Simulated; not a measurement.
Records of electronic-structure calculations.

**1T-MnSTe monolayer in a perpendicular field**

The cell holds 3 atoms: 1 Te, 1 Mn and 1 S. Cell: a = 3.477 Å, b = 3.477 Å, c = 20.931 Å, α = 90.0°, β = 90.0°, γ = 120.0°. Vacuum lies along c.

```
method                                     : plane-wave DFT, PBE-D3(BJ), built-in PAW (and 1 further level or step)
program                                    : unnamed code
settings of one run                        : cutoff 420 eV, 18×18×1 k-mesh, smearing width 0.02585 eV, collinear spin, 1 layers, stack 1T-MnSTe monolayer, starting moments -0.06 2.73 0 μB
cost                                       : 4 runs, 2.3 min in all on 2 threads of Intel Xeon 6975P-C (Granite Rapids), shared host (the runs of this entry)
notes                                      : The run is spin-polarised, with a total moment of 2.98 μB a cell (absolute 3.29). The program’s warnings: xc potential rough in thin density. There is no gap over 0.03 eV, with or without the field. For an open d or f shell that can be the fault of a semilocal functional without a Hubbard term. Spin-orbit coupling is left out, which matters for the bands of elements this heavy.
gap without field                          : none
work function, upper face                  : 5.42 eV
step between the vacuum levels             : 1.12 eV
equivalent conductor thickness, atoms held : 5.33 Å
```

The induced dipole equals that of a perfect conductor 5.33 Å thick, while the outer atoms lie 2.93 Å apart. The two faces differ: the vacuum level above lies 1.12 eV higher than the one below.

## 1T-CaBr2 monolayer in a perpendicular field

The cell holds 3 atoms: 2 Br and 1 Ca. Its edges and angles: a = 4.212 Å, b = 4.212 Å, c = 21.162 Å, α = 90.0°, β = 90.0°, γ = 120.0°. Vacuum lies along c.

```
method                                     : plane-wave DFT, PBE-D3(BJ), built-in PAW (and 1 further level or step)
program                                    : unnamed code
settings of one run                        : cutoff 420 eV, 12×12×1 k-mesh, smearing width 0.02585 eV, 1 layers, stack 1T-CaBr2 monolayer
cost                                       : 4 runs, 36 s in all on 2 threads of Intel Xeon 6975P-C (Granite Rapids), shared host (the runs of this entry)
notes                                      : The program’s warnings: xc potential rough in thin density. Semilocal functionals give gaps that are too small, and excitons are not included. Spin-orbit coupling is left out.
gap without field                          : 4.95 eV
ionisation energy, upper face              : 7.58 eV
electron affinity, upper face              : 2.63 eV
equivalent conductor thickness, atoms held : 4.28 Å
```

The induced dipole equals that of a perfect conductor 4.28 Å thick, while the outer atoms lie 3.16 Å apart; an out-of-plane ε follows only once a thickness t is chosen, by 1 − 1/ε = 4.28 Å / t. The gap stays within 0.01 eV of 4.95 eV over the fields run, up to 0.1 V/Å in size.

[Logs are printed without paths, hosts, clocks, repeated set-up lines and the standing remarks that a program may print on its own settings, such as how far it seeks lower states.]

[Hosts, paths, dates, database ids (printed as entryN), source tags and the programs' standing remarks are cut or masked in the printed files.]

[Maps of the electrostatic potential energy from the program leave out the sawtooth potential of an applied field or a dipole correction, so their vacuum need not be flat; planar profiles and work functions include it.]
